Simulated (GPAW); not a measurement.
# STM contrast on Y2NS2 MXene monolayer

What would a tunnelling microscope show on Y2NS2 MXene monolayer?

Program: GPAW 26.7.0. Level of theory: GPAW, PAW setups; layer in a repeated cell with vacuum, relaxation of atoms and in-plane cell, in the first sound run; inputs show where later runs differ. Results are calculated unless marked as measured.

This is a report of a sequence of runs, with most program output left out.

### 1. The starting structure

The cell holds 5 atoms: 2 S, 2 Y and 1 N. Cell: a = 3.406 Å, b = 3.406 Å, c = 22.561 Å, α = 90.0°, β = 90.0°, γ = 120.0°. Vacuum lies along c.

### 2. Relaxation

Forces are removed first; all later runs use this geometry.

The input, run.py:

```python
import json
import numpy as np
from ase import Atoms
from ase.filters import FrechetCellFilter
from ase.optimize import BFGS
from gpaw import GPAW, PW

slab = Atoms(
    ['S', 'Y', 'N', 'Y', 'S'],
    positions=[
        [-0.00000, 1.96661, 8.00000],
        [1.70313, 0.98330, 9.93651],
        [0.00000, 0.00000, 11.28053],
        [-0.00000, 1.96661, 12.62455],
        [1.70313, 0.98330, 14.56106]],
    cell=[[3.40626, 0.0, 0.0], [-1.70313, 2.94991, 0.0], [0.0, 0.0, 22.5611]],
    pbc=[True, True, True])

slab.calc = GPAW(mode=PW(600), xc='PBE', kpts={'size': (9, 9, 1), 'gamma': True},
                 occupations={'name': 'fermi-dirac', 'width': 0.05}, nbands='160%',
                 convergence={'density': 1e-05}, maxiter=200,
                 symmetry={'tolerance': 1e-3}, txt='slab.txt')
result = {}
# The in-plane cell is free; stress needs a cell that repeats along all three vectors
path = []
opt = BFGS(FrechetCellFilter(slab, mask=[1, 1, 0, 0, 0, 1]), maxstep=0.2)
opt.attach(lambda: path.append((slab.get_potential_energy(), slab.positions.tolist(), slab.get_forces().tolist())))
result['relaxed'] = bool(opt.run(fmax=0.02, steps=45))
result['path'] = path
result['cell'] = slab.cell.tolist()
print('in-plane lattice', slab.cell.cellpar().round(4)[[0, 1, 5]])
energy = slab.get_potential_energy()
fermi = slab.calc.get_fermi_level()
v = slab.calc.get_electrostatic_potential().mean((0, 1)) - fermi
n = slab.calc.get_pseudo_density().mean((0, 1))
L = slab.cell[2, 2]
z = np.arange(len(v)) * L / len(v)
low, high = slab.positions[:, 2].min(), slab.positions[:, 2].max()
below, above = np.interp([low - 5.8, high + 5.8], z, v)
slopes = [np.interp(x, z, np.gradient(v, z)) for x in (low - 5.8, high + 5.8)]
eps = np.array([[slab.calc.get_eigenvalues(k, s) for k in range(len(slab.calc.get_ibz_k_points()))]
                for s in range(slab.calc.get_number_of_spins())]) - fermi
top, bottom = eps[eps < 0].max(), eps[eps > 0].min()
dipole = slab.get_dipole_moment()[2]
print(f'energy {energy:.4f} eV, Fermi level {fermi:.4f} eV, dipole {dipole:.5f} e A')
print(f'potential 5.8 A off the faces, from the Fermi level: lower {below:.4f} eV, upper {above:.4f} eV')
print(f'slope of the potential there: lower {slopes[0]:.5f}, upper {slopes[1]:.5f} eV/A')
print(f'nearest levels on the mesh: {top:.4f} and {bottom:.4f} eV')
print('magnetic moment', round(slab.get_magnetic_moment(), 3))
result.update(energy=energy, fermi=fermi, dipole=dipole, below=below, above=above, slopes=slopes, edges=[top, bottom],
              z=z.tolist(), v=v.tolist(), n=n.tolist(), positions=slab.positions.tolist(),
              forces=slab.get_forces(apply_constraint=False).tolist(), moments=slab.get_magnetic_moments().tolist())
json.dump(result, open('result.json', 'w'))
```

Started as:

```bash
OMP_NUM_THREADS=1 OPENBLAS_NUM_THREADS=1 python run.py
```

It took 14 min on 1 thread of Arm Neoverse V1, shared host; peak memory 0.45 GiB.

Numbers from this step:

```
dipole along the normal                    : -6.44e-4 e·Å
levels nearest the Fermi level on the mesh : -0.02057, 0.07104 eV from the Fermi level
```

The electrostatic potential energy of an electron (without an applied field's), less the Fermi level, planar mean oscillates, so the rows of the table below give means over windows of 1.85 Å about each position, cut where the curve ends. Its maxima inside the range that stand out by 2 % of the span (Å: eV): 9.0: -2.96, 10.8: -2.33, 11.7: -2.33, 13.6: -2.96. Its minima: 8.3: -11.6, 9.9: -15.3, 11.3: -7.09, 12.7: -15.3, 14.3: -11.6.

Table of electrostatic potential energy of an electron (without an applied field's), less the Fermi level, planar mean by z; means over each step:

| z (Å) | electrostatic potential energy of an electron (without an applied field's), less the Fermi level, planar mean (eV) |
| --- | --- |
| 0.93 | 7.21 |
| 2.78 | 7.21 |
| 4.63 | 7.21 |
| 6.48 | 6.82 |
| 8.33 | -4.29 |
| 10.18 | -8.45 |
| 12.03 | -8.02 |
| 13.88 | -6.54 |
| 15.73 | 6.02 |
| 17.58 | 7.21 |
| 19.43 | 7.21 |
| 21.28 | 7.21 |

The pseudo valence density, planar mean oscillates, so the rows of the table below give means over windows of 0.5 Å about each position, cut where the curve ends. Its maxima inside the range that stand out by 2 % of the span (Å: e/Å³): 8.64: 0.374, 9.87: 0.789, 11.28: 0.492, 12.69: 0.789, 13.92: 0.374. Its minima: 8.99: 0.343, 10.58: 0.350, 11.99: 0.350, 13.57: 0.343.

Table of pseudo valence density, planar mean by z; means over each step:

z (Å), pseudo valence density, planar mean (e/Å³) and a bar:
```
      5.0      0.000 
      5.5      0.000 
      6.0      0.002 
      6.5      0.009 
      7.0      0.041 ##
      7.5      0.160 #######
      8.0      0.305 #############
      8.5      0.346 ###############
      9.0      0.359 ###############
      9.5      0.547 ########################
     10.0      0.697 ##############################
     10.5      0.404 #################
     11.0      0.433 ###################
     11.5      0.446 ###################
     12.0      0.391 #################
     12.5      0.665 #############################
     13.0      0.591 #########################
     13.5      0.362 ################
     14.0      0.352 ###############
     14.5      0.310 #############
     15.0      0.182 ########
     15.5      0.051 ##
     16.0      0.010 
     16.5      0.002 
     17.0      0.000 
     17.5      0.000 
     18.0      0.000
```

The relaxation lowered the energy of the cell by 0.779 eV (energies extrapolated to zero smearing; the optimiser's log prints free energies). The largest force left on a free atom is 0.019 eV/Å.

### 3. Plane waves, PBE

The work function is the vacuum plateau of the electrostatic potential less the Fermi level; a dipole layer lets the two faces have plateaus of their own.

This step: GPAW, PAW setups; slab in vacuum (GPAW 26.7.0).

The cell differs from the one that the last finished run ended in (c 22.561 → 21.964 Å).

The input, run.py:

```python
import json
import numpy as np
from ase import Atoms
from ase.dft.stm import STM
from gpaw import GPAW, PW

slab = Atoms(
    ['S', 'Y', 'N', 'Y', 'S'],
    positions=[
        [0.00000, 2.12230, 8.00000],
        [1.83796, 1.06114, 9.58148],
        [0.00000, 0.00000, 10.98211],
        [0.00000, 2.12230, 12.38273],
        [1.83796, 1.06114, 13.96421]],
    cell=[[3.67592, -0.0, 0.0], [-1.83796, 3.18344, 0.0], [0.0, 0.0, 21.9642]],
    pbc=[True, True, False])

slab.calc = GPAW(mode=PW(500), xc='PBE', kpts={'size': (9, 9, 1), 'gamma': True},
                 occupations={'name': 'fermi-dirac', 'width': 0.05}, nbands='160%',
                 convergence={'density': 1e-05}, maxiter=200,
                 poissonsolver={'dipolelayer': 'xy'},
                 symmetry={'tolerance': 1e-3}, txt='slab.txt')
result = {}
energy = slab.get_potential_energy()
fermi = slab.calc.get_fermi_level()
v = slab.calc.get_electrostatic_potential().mean((0, 1)) - fermi
n = slab.calc.get_pseudo_density().mean((0, 1))
L = slab.cell[2, 2]
z = np.arange(len(v)) * L / len(v)
low, high = slab.positions[:, 2].min(), slab.positions[:, 2].max()
below, above = np.interp([low - 5.8, high + 5.8], z, v)
slopes = [np.interp(x, z, np.gradient(v, z)) for x in (low - 5.8, high + 5.8)]
eps = np.array([[slab.calc.get_eigenvalues(k, s) for k in range(len(slab.calc.get_ibz_k_points()))]
                for s in range(slab.calc.get_number_of_spins())]) - fermi
top, bottom = eps[eps < 0].max(), eps[eps > 0].min()
dipole = slab.get_dipole_moment()[2]
print(f'energy {energy:.4f} eV, Fermi level {fermi:.4f} eV, dipole {dipole:.5f} e A')
print(f'potential 5.8 A off the faces, from the Fermi level: lower {below:.4f} eV, upper {above:.4f} eV')
print(f'slope of the potential there: lower {slopes[0]:.5f}, upper {slopes[1]:.5f} eV/A')
print(f'nearest levels on the mesh: {top:.4f} and {bottom:.4f} eV')
print('magnetic moment', round(slab.get_magnetic_moment(), 3))
result.update(energy=energy, fermi=fermi, dipole=dipole, below=below, above=above, slopes=slopes, edges=[top, bottom],
              z=z.tolist(), v=v.tolist(), n=n.tolist(), positions=slab.positions.tolist(),
              forces=slab.get_forces(apply_constraint=False).tolist(), moments=slab.get_magnetic_moments().tolist())

# Images need the states of the whole zone, up to time reversal
slab.calc = slab.calc.fixed_density(symmetry={'point_group': False}, txt='states.txt', nbands='280%',
                                    convergence={'bands': 'CBM+2.3'})
stm = STM(slab)
result['stm'] = []
for bias in [-1.5, 2.0]:
    height = high + 3.0
    current = stm.get_averaged_current(bias, height)
    x, y, h = stm.scan(bias, current)
    i, f = divmod(height / L * stm.ldos.shape[2], 1)
    I = abs((1 - f) * stm.ldos[:, :, int(i)] + f * stm.ldos[:, :, int(i) + 1])
    print(f'bias {bias} V: mean current at 3.0 A {current:.4e}, corrugation {np.ptp(h):.4f} A')
    result['stm'].append(dict(bias=bias, current=current, h=(h - high).tolist(), I=I.tolist()))
json.dump(result, open('result.json', 'w'))
```

Wall time 3.4 min (1 thread); peak memory 0.63 GiB.

Numbers from this step:

```yaml
dipole_along_the_normal: 2.00e-4 e·Å
levels_nearest_the_fermi_level_on_the_mesh: -0.02013, 0.07222 eV from the Fermi level
upper_work_function: 7.208 eV
lower_work_function: 7.211 eV
corrugation_minus_1p5: 0.6078 Å
corrugation_2: 0.5702 Å
```

The electrostatic potential energy of an electron (without an applied field's), less the Fermi level, planar mean oscillates, so the rows of the table below give means over windows of 1.83 Å about each position, cut where the curve ends. Its maxima inside the range that stand out by 2 % of the span (Å: eV): 8.7: -2.96, 10.5: -2.31, 11.4: -2.31, 13.3: -2.96. Its minima: 8.1: -11.6, 9.6: -15.3, 11.0: -7.13, 12.4: -15.3, 13.9: -11.6.

Table of electrostatic potential energy of an electron (without an applied field's), less the Fermi level, planar mean by z; means over each step:

| z (Å) | electrostatic potential energy of an electron (without an applied field's), less the Fermi level, planar mean (eV) |
| --- | --- |
| 0.92 | 7.21 |
| 2.75 | 7.21 |
| 4.58 | 7.21 |
| 6.41 | 6.44 |
| 8.23 | -5.55 |
| 10.07 | -8.43 |
| 11.89 | -8.42 |
| 13.73 | -5.57 |
| 15.55 | 6.42 |
| 17.38 | 7.21 |
| 19.21 | 7.21 |
| 21.05 | 7.21 |

The pseudo valence density, planar mean oscillates, so the rows of the table below give means over windows of 0.5 Å about each position, cut where the curve ends. Its maxima inside the range that stand out by 2 % of the span (Å: e/Å³): 8.42: 0.371, 9.52: 0.779, 10.98: 0.489, 12.45: 0.779, 13.54: 0.371. Its minima: 8.79: 0.345, 10.43: 0.348, 11.53: 0.348, 13.18: 0.345.

Table of pseudo valence density, planar mean by z; means over each step:

| z (Å) | pseudo valence density, planar mean (e/Å³) |
| --- | --- |
| 4.5 | 3.4e-5 |
| 5.0 | 1.8e-4 |
| 5.5 | 8.9e-4 |
| 6.0 | 0.00437 |
| 6.5 | 0.0218 |
| 7.0 | 0.0999 |
| 7.5 | 0.262 |
| 8.0 | 0.326 |
| 8.5 | 0.359 |
| 9.0 | 0.432 |
| 9.5 | 0.706 |
| 10.0 | 0.516 |
| 10.5 | 0.385 |
| 11.0 | 0.470 |
| 11.5 | 0.382 |
| 12.0 | 0.536 |
| 12.5 | 0.699 |
| 13.0 | 0.416 |
| 13.5 | 0.359 |
| 14.0 | 0.323 |
| 14.5 | 0.251 |
| 15.0 | 0.0904 |
| 15.5 | 0.0200 |
| 16.0 | 0.00382 |
| 16.5 | 7.8e-4 |
| 17.0 | 1.6e-4 |
| 17.5 | 3.1e-5 |

Tip height over the top atom over a1 and a2. Sample bias -1.5 V, constant current at the mean current 3.0 Å over the top atom.

Ten even steps from '0' (2.62 Å) to '9' (3.23 Å):
```
00123455566555432100
11223344555443322111
22233333333333322222
33333333333333333333
44333222222333444554
55433222223345556665
65433222233456667766
65533222335567778777
66533223356678888887
66533233566789999987
65433334567899999987
65433345678999999987
65333356789999999987
54333456789999999876
43223456789999998765
32223467889999988764
21123567789999877653
10123566788888766532
00123456777777654321
00123456666666543210
```
Columns: a1 from 0 to 0.95; rows upwards: a2 from 0 to 0.95.

Local density of states summed over the bias window over a1 and a2. Sample bias -1.5 V, constant height 3.0 Å over the top atom.

Ten even steps from '_' (0.23 × 1e-4 arbitrary) to '@' (1.27 × 1e-4 arbitrary):
```
________....::::::----::::::....________
________......::::::::::......__________
________....................____________
........................................
..........____________..........::::::::
::::......__________......::::::------::
--::::....________....::::----========--
--::::....______....::::--==++++++++++==
==--::....____....::--==++++********++++
==--::....__....::--==++**####%%####**++
==::::........::::==++**##%%@@@@%%##**++
--::..........::--++**##%%@@@@@@%%##**++
--::........::--==++##%%@@@@@@@@%%##++==
::....__....::--++**##@@@@@@@@@@##**++--
....____....::==++**%%@@@@@@@@%%**++==::
..______..::--==++**##%%%%%%##**++==--::
________..::--==++**########**++==--::..
________..::--==++++******++++==--::..__
________..::::--==++++++++==--::::..____
________....::----======----::....______
```
Columns: a1 from 0 to 0.95; rows upwards: a2 from 0 to 0.95.

Tip height over the top atom over a1 and a2. Sample bias 2 V, constant current at the mean current 3.0 Å over the top atom.

Ten even steps from '0' (2.66 Å) to '9' (3.23 Å):
```
22233444555544433222
22233333333333332222
33333332222333333333
33332211111223333444
44332100001233445555
54331000001334556665
54321000012345666666
65321000123566777776
65321001235678888887
65321112356788999887
65332233567899999987
64332334678999999987
54333345688999999886
54333456789999999876
43333456789999998765
33233566789999987665
32234566788998876654
22234566788888766543
22234556677776655432
12233455666665543322
```
Columns: a1 from 0 to 0.95; rows upwards: a2 from 0 to 0.95.

Local density of states summed over the bias window over a1 and a2. Sample bias 2 V, constant height 3.0 Å over the top atom.

Values in units of 1e-5 arbitrary, 12 rows by 16 columns, each cell a mean:
```
0.5 0.5 0.5 0.5 0.6 0.6 0.6 0.7 0.7 0.6 0.6 0.6 0.5 0.5 0.5 0.5
0.5 0.5 0.5 0.5 0.5 0.5 0.5 0.5 0.5 0.5 0.5 0.5 0.5 0.5 0.5 0.5
0.6 0.6 0.5 0.5 0.4 0.4 0.4 0.4 0.4 0.5 0.5 0.6 0.6 0.6 0.7 0.6
0.7 0.6 0.5 0.5 0.4 0.4 0.4 0.4 0.5 0.6 0.7 0.8 0.8 0.9 0.8 0.8
0.8 0.7 0.5 0.5 0.4 0.4 0.4 0.5 0.6 0.7 0.9 1.0 1.1 1.1 1.0 0.9
0.8 0.7 0.5 0.5 0.4 0.5 0.5 0.6 0.8 1.0 1.1 1.3 1.3 1.3 1.2 1.0
0.8 0.6 0.5 0.5 0.5 0.6 0.7 0.8 1.1 1.3 1.4 1.5 1.5 1.4 1.2 1.0
0.7 0.6 0.5 0.5 0.6 0.7 0.8 1.0 1.3 1.5 1.6 1.6 1.5 1.4 1.2 0.9
0.6 0.6 0.5 0.5 0.6 0.8 1.0 1.2 1.4 1.5 1.6 1.5 1.4 1.2 1.0 0.8
0.5 0.5 0.5 0.6 0.7 0.9 1.0 1.2 1.3 1.4 1.4 1.3 1.1 1.0 0.8 0.7
0.5 0.5 0.5 0.6 0.7 0.8 1.0 1.1 1.1 1.2 1.1 1.0 0.9 0.8 0.6 0.6
0.5 0.5 0.5 0.6 0.7 0.8 0.8 0.9 0.9 0.9 0.8 0.8 0.7 0.6 0.5 0.5
```
Columns: a1 from 0 to 0.95; rows upwards: a2 from 0 to 0.95.

The potential is flat to 2.9e-4 eV/Å where it is read, so the vacuum is wide enough.

### 4. A changed run

One more run, with changed settings.

Edit run.py of step 3 so:

```diff
@@ -3,4 +3,4 @@
 from ase import Atoms
-from ase.dft.stm import STM
 from gpaw import GPAW, PW
+from gpaw.external import ConstantElectricField
 
@@ -19,4 +19,5 @@
                  occupations={'name': 'fermi-dirac', 'width': 0.05}, nbands='160%',
-                 convergence={'density': 1e-05}, maxiter=200,
+                 convergence={'density': 1e-05}, maxiter=75,
                  poissonsolver={'dipolelayer': 'xy'},
+                 external=ConstantElectricField(3.0, [0, 0, 1]),
                  symmetry={'tolerance': 1e-3}, txt='slab.txt')
@@ -44,16 +45,2 @@
               forces=slab.get_forces(apply_constraint=False).tolist(), moments=slab.get_magnetic_moments().tolist())
-
-# Images need the states of the whole zone, up to time reversal
-slab.calc = slab.calc.fixed_density(symmetry={'point_group': False}, txt='states.txt', nbands='280%',
-                                    convergence={'bands': 'CBM+2.3'})
-stm = STM(slab)
-result['stm'] = []
-for bias in [-1.5, 2.0]:
-    height = high + 3.0
-    current = stm.get_averaged_current(bias, height)
-    x, y, h = stm.scan(bias, current)
-    i, f = divmod(height / L * stm.ldos.shape[2], 1)
-    I = abs((1 - f) * stm.ldos[:, :, int(i)] + f * stm.ldos[:, :, int(i) + 1])
-    print(f'bias {bias} V: mean current at 3.0 A {current:.4e}, corrugation {np.ptp(h):.4f} A')
-    result['stm'].append(dict(bias=bias, current=current, h=(h - high).tolist(), I=I.tolist()))
 json.dump(result, open('result.json', 'w'))
```

Wall time 5.4 min (1 thread); peak memory 0.46 GiB.

The run finished. A setting was moved off its sound value on purpose, so it serves as a test and not as the result.

The fault put into the input: a field far too strong (field = 3.0).

The two runs compared:

| quantity | this run | sound run | difference |
| --- | --- | --- | --- |
| dipole along the normal (e·Å) | 2.2255 | 1.995e-4 | 2.23 |

One result that differs is the dipole along the normal, 2.23 e·Å against 2.0e-4 e·Å.

### 5. What came out

```json
{
 "work function, both faces": "7.21 eV",
 "dipole along the normal": "2.0e-4 e Å",
 "corrugation at -1.5 V": "0.608 Å",
 "corrugation at 2 V": "0.570 Å"
}
```

The tip height varies by 0.57 to 0.61 Å over the cell, much the same at every bias tried. Negative sample bias images filled states, positive bias empty ones. The images are of Tersoff-Hamann type: an s-wave tip, no tip-sample forces, heights closer than in a microscope. The starting lattice was a guess from atomic radii; the relaxation moved it by 8 %. The cell holds an odd number of electrons, so without spin polarisation it must come out metallic and without a moment, whatever its true state. The layer's cell and atoms come from the relaxation; spin-orbit coupling and temperature are left out.

[Logs are printed without paths, hosts, clocks, repeated set-up lines and the standing remarks that a program may print on its own settings, such as how far it seeks lower states.]

[Hosts, paths, dates, database ids (printed as entryN), source tags and the programs' standing remarks are cut or masked in the printed files.]
